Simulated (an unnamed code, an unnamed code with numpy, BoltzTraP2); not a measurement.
# Carriers in NaTlI2 (invented, CuAu-ordered zincblende type), part 3 of 3

Wanted: the gap, valleys, effective masses and constant-relaxation-time transport of NaTlI2 (invented, CuAu-ordered zincblende type).

unnamed code; DFT PBEsol, scalar-relativistic, plane waves, PAW.

So far, gap on the ground-state mesh (eV): step 2 (a first look on a coarse mesh) 1.33; step 3 (rough relaxation) 2.60; step 4 (relaxing the structure) 2.62; step 5 (tighter thresholds) 2.62; step 9 (effective masses) 2.62. Also electron density-of-states mass at 300 K (m_e): step 10 (Boltzmann transport at constant relaxation time) 0.537.

## Step 11: The same bands in BoltzTraP2

A public code on the same bands checks the own sums.

This step: DFT PBEsol, scalar-relativistic, plane waves, PAW; rigid bands, constant relaxation time (BoltzTraP2 26.3.1).

On the command line:

```bash
$ btp2 -vv -n 2 interpolate -m 5 -e -0.12 -E 0.12 boltztrap.boltztrap
$ btp2 -vv -n 2 integrate interpolation.bt2 200:900:200
```

Numbers of over 12 decimals in the logs are rounded to 6 here.

The log of the run:

```text
[... loader messages cut ...]
INFO    │ successfully loaded a VASP calculation
INFO    │ Fermi energy: 0.119535
INFO    │ Number of independent second-order linear response tensors: 2
INFO    │ Nvalence (before BANDANA) = 56.0
INFO    │ BANDANA output
INFO    │ 22 -0.014310 0.012452 True
INFO    │ 23 -0.00469751 0.019797 True
INFO    │ 24 0.00597285 0.025801 True
INFO    │ 25 0.00810371 0.030111 True
INFO    │ 26 0.011518 0.030111 True
INFO    │ 27 0.032273 0.071323 True
INFO    │ 28 0.167747 0.203172 True
INFO    │ 29 0.177603 0.228222 True
INFO    │ 30 0.215491 0.263035 True
INFO    │ 31 0.222851 0.280146 True
INFO    │ Nvalence (after BANDANA chops off low and high lying bands) = 12.0
INFO    │ there are 140 irreducible k points in the input
INFO    │ 700 irreducible k points have been requested
INFO    │ 16 unique rotations
INFO    │ 11200 total k points in the sphere
INFO    │ 871 irreducible k points have been generated
INFO    │ the interpolation took 0.0675 s
INFO    │ about to save the results to <dir>
INFO    │ saving the results took 0.0498 s
INFO    │ successfully loaded a BT2 calculation
INFO    │ Fermi energy: 0.119535
INFO    │ sucessfully loaded interpolation.bt2
INFO    │ rebuilding the bands took 0.208 s
INFO    │ computing the DOS took 0.0924 s
INFO    │ smoothing the DOS took 0.000687 s
INFO    │ Temperatures: [200. 400. 600. 800.]
INFO    │ Fermi level from DFT: 0.119535
INFO    │ Refined Fermi level: 0.119384
INFO    │ Intrinsic chemical potential for each T: [0.11938385 0.11938385 0.11938385 0.11938385]
INFO    │ Chemical potentials: [0.00904402 0.00936064 0.00967725 0.00999387 0.01031048 0.01062709
INFO    │  ...
INFO    │ computing the FD moments took 0.384 s
INFO    │ trace output file: interpolation.trace
INFO    │ conductivity/seebeck output file: interpolation.condtens
INFO    │ Hall coefficient output file: interpolation.halltens
INFO    │ JSON output file: interpolation.btj
```

Elapsed: 5.5 s, on 2 threads of Intel Xeon Platinum 8375C at 2.90GHz (Ice Lake), shared host; peak memory 1.1 GiB.

Resolved: 1.6 or more steps of the interpolation mesh to the thermal or Fermi wavevector, and some 400 points in the thermal shell; interpolated between the rows of .condtens and .halltens to the stated doping; y agrees with x. Transport, by row, the first 40 of 48 rows:

```tsv
T (K)	doping (cm^-3, + holes)	mu - E_VBM (eV)	S x (uV/K)	S z (uV/K)	sigma/tau x (1/(Ω m s))	sigma/tau z (1/(Ω m s))	kappa_e/tau x (W/(m K s))	kappa_e/tau z (W/(m K s))	R_H xyz, B along z (cm³/C)	resolved by the mesh
200	-1.00e21	3.023	-34.3	-30.7	4.13e19	2.42e19	1.96e14	1.19e14	-0.00665	yes
200	-3.00e20	2.884	-27.3	-36.5	1.51e19	6.72e18	8.54e13	3.84e13	-0.0221	no
200	-1.00e20	2.761	-45.7	-48.2	5.83e18	2.87e18	2.76e13	1.30e13	-0.0623	no
200	-3.00e19	2.685	-99.9	-98.5	1.85e18	9.54e17	7.98e12	4.20e12	-0.207	no
200	-1.00e19	2.646	-177.4	-167	6.21e17	3.45e17	2.44e12	1.32e12	-0.63	no
200	-1.00e18	2.596	-366	-353.1	6.01e16	3.48e16	2.25e11	1.28e11	-6.6	no
200	1.00e18	0.046	462.2	449	1.94e16	4.22e16	6.93e10	1.45e11	6.09	yes
200	1.00e19	0.0031	267.6	254.9	1.95e17	4.16e17	7.00e11	1.46e12	0.603	yes
200	3.00e19	-0.0224	179.3	169.4	5.86e17	1.20e18	2.15e12	4.45e12	0.198	no
200	1.00e20	-0.0638	95.8	91.5	1.83e18	3.56e18	7.78e12	1.49e13	0.0599	no
200	3.00e20	-0.1293	57.4	39.9	4.81e18	8.66e18	2.30e13	4.02e13	0.0194	yes
200	1.00e21	-0.2201	66	54.5	1.22e19	1.75e19	6.85e13	9.64e13	0.00446	yes
400	-1.00e21	3.017	-52.7	-67.6	4.03e19	2.40e19	3.66e14	2.26e14	-0.00677	yes
400	-3.00e20	2.87	-70.9	-84.3	1.54e19	7.08e18	1.59e14	8.42e13	-0.0214	yes
400	-1.00e20	2.752	-104	-97.3	5.71e18	2.75e18	5.28e13	2.61e13	-0.0625	no
400	-3.00e19	2.668	-177.1	-169	1.79e18	9.12e17	1.49e13	7.40e12	-0.208	no
400	-1.00e19	2.616	-261.5	-252.1	6.04e17	3.15e17	4.76e12	2.41e12	-0.628	yes
400	-1.00e18	2.53	-455.4	-444.9	6.04e16	3.21e16	4.64e11	2.38e11	-6.32	yes
400	1.00e18	0.1339	558.4	542.6	1.77e16	3.48e16	1.46e11	2.42e11	6	yes
400	1.00e19	0.0526	361.8	346.1	1.76e17	3.44e17	1.47e12	2.42e12	0.599	yes
400	3.00e19	0.0107	271.2	255.5	5.22e17	1.00e18	4.49e12	7.27e12	0.199	yes
400	1.00e20	-0.044	182.1	165.2	1.66e18	3.08e18	1.55e13	2.41e13	0.0592	yes
400	3.00e20	-0.1107	127.3	103.7	4.43e18	7.58e18	4.67e13	6.77e13	0.0187	yes
400	1.00e21	-0.1985	105.3	76.5	1.17e19	1.64e19	1.16e14	1.50e14	0.00398	yes
600	-1.00e21	3.004	-71.7	-95.1	3.84e19	2.34e19	4.84e14	3.15e14	-0.00696	yes
600	-3.00e20	2.851	-107.5	-127	1.47e19	7.21e18	2.16e14	1.26e14	-0.0218	yes
600	-1.00e20	2.733	-153.5	-155.2	5.48e18	2.65e18	7.71e13	4.34e13	-0.0635	yes
600	-3.00e19	2.639	-234.5	-230.5	1.72e18	8.55e17	2.25e13	1.23e13	-0.21	yes
600	-1.00e19	2.572	-322.2	-316.4	5.79e17	2.92e17	7.38e12	4.02e12	-0.631	yes
600	-1.00e18	2.448	-517.4	-510.8	5.82e16	2.96e16	7.30e11	3.97e11	-6.32	yes
600	1.00e18	0.2439	641.7	613.6	1.51e16	2.68e16	2.07e11	2.85e11	5.74	yes
600	1.00e19	0.1238	444.7	416.4	1.50e17	2.65e17	2.07e12	2.83e12	0.573	yes
600	3.00e19	0.0647	353.1	324.5	4.46e17	7.80e17	6.18e12	8.43e12	0.19	yes
600	1.00e20	-0.005	259.9	229.9	1.43e18	2.43e18	2.02e13	2.71e13	0.0555	yes
600	3.00e20	-0.0787	190.8	158	3.93e18	6.22e18	5.53e13	7.30e13	0.0169	yes
600	1.00e21	-0.1744	136.9	103.9	1.09e19	1.46e19	1.32e14	1.67e14	0.00336	yes
800	-1.00e21	2.986	-88.3	-116.6	3.58e19	2.23e19	5.43e14	3.68e14	-0.00731	yes
800	-3.00e20	2.825	-139.1	-164.3	1.37e19	7.14e18	2.45e14	1.54e14	-0.0226	yes
800	-1.00e20	2.704	-197.8	-210.9	5.11e18	2.56e18	9.26e13	5.78e13	-0.0656	yes
800	-3.00e19	2.598	-284.5	-291.4	1.60e18	8.05e17	2.84e13	1.75e13	-0.216	yes
```

Where its mesh resolves the carriers it lies within 1 µV/K of the own sums, in the mean over directions.

## Step 12: Transport again, with the gap or the interpolation changed

Another number of star functions tests whether the interpolation has settled.

This step: DFT PBEsol, scalar-relativistic, plane waves, PAW (unnamed code with numpy post-processing).

Numbers from this step:

```yaml
electron_density_of_states_mass_at_300_k: 0.536 m_e, all valleys; rough where light
```

Mean of the diagonal. Table of Seebeck coefficient by n-type doping:

```tsv
n-type doping (cm^-3)	300 K (μV/K)	600 K (μV/K)	900 K (μV/K)
1.0e17	-610	-713	-795
1.0e18	-412	-515	-596
3.0e18	-319	-421	-502
1.0e19	-221	-320	-400
3.0e19	-141	-233	-311
1.0e20	-76.1	-154	-224
3.0e20	-56.7	-114	-162
1.0e21	-44	-79.1	-106
```

Mean of the diagonal. Table of Seebeck coefficient by p-type doping:

```tsv
p-type doping (cm^-3)	300 K (μV/K)	600 K (μV/K)	900 K (μV/K)
1.0e17	706	831	912
1.0e18	508	633	714
3.0e18	414	538	619
1.0e19	312	436	516
3.0e19	223	344	423
1.0e20	138	250	323
3.0e20	85.4	180	239
1.0e21	77.1	126	157
```

Settings: bands on 12×12×8 points, 2101 star functions (12 a point), sums on 96×96×63; no shift of the gap.

For p-type 1e18 cm⁻³ at 900 K the Seebeck coefficient goes from 714 to 714 µV/K.

## Step 13: Outcome

```
gap                                                      : 2.624 eV, indirect
valence-band maximum                                     : A
conduction-band minimum                                  : Z
electron masses (mₑ)                                     : 0.439, 0.439, 0.765
hole masses (mₑ)                                         : 0.635, 1.39, 1.39
Seebeck coefficient at 300 K, n-type 1e19 cm⁻³ (x, y, z) : -223, -223, -217 µV/K
Seebeck coefficient at 300 K, p-type 1e19 cm⁻³ (x, y, z) : 315, 315, 307 µV/K
```

In words: NaTlI2 (invented, CuAu-ordered zincblende type) has an indirect gap of 2.62 eV at this level, from A to Z, with conductivity masses of 0.51 mₑ (from the curvature) for electrons and 0.99 mₑ for holes. The conduction valley is anisotropic: its heaviest mass is 1.7 times its lightest. At 1e20 cm⁻³ and 300 K the power factor over τ is larger for holes, by a factor of 1.5; equal relaxation times are assumed, which favours heavy bands. BoltzTraP2 and the finer own interpolation differ by 0 µV/K in the median over 12 shared points, 1 at most. Between 1e17 and 1e18 cm⁻³ the Seebeck coefficient of holes falls by 198 µV/K, the (k/e) ln 10 = 198 µV/K a decade of a non-degenerate gas. Semilocal functionals usually give gaps that are too small, and light masses that are too light along with them. Spin–orbit coupling is left out, which can shift and split bands of the heavier elements. The structure was built on a prototype and is not known to exist; its stability against other structures was not tested.

[Launcher and loader lines and one remark on files are left out of these logs.]

[Logs are printed without paths, hosts, clocks, repeated set-up lines and the standing remarks that a program may print on its own settings, such as how far it seeks lower states.]

[Hosts, paths, dates, database ids (printed as entryN), source tags and the programs' standing remarks are cut or masked in the printed files.]
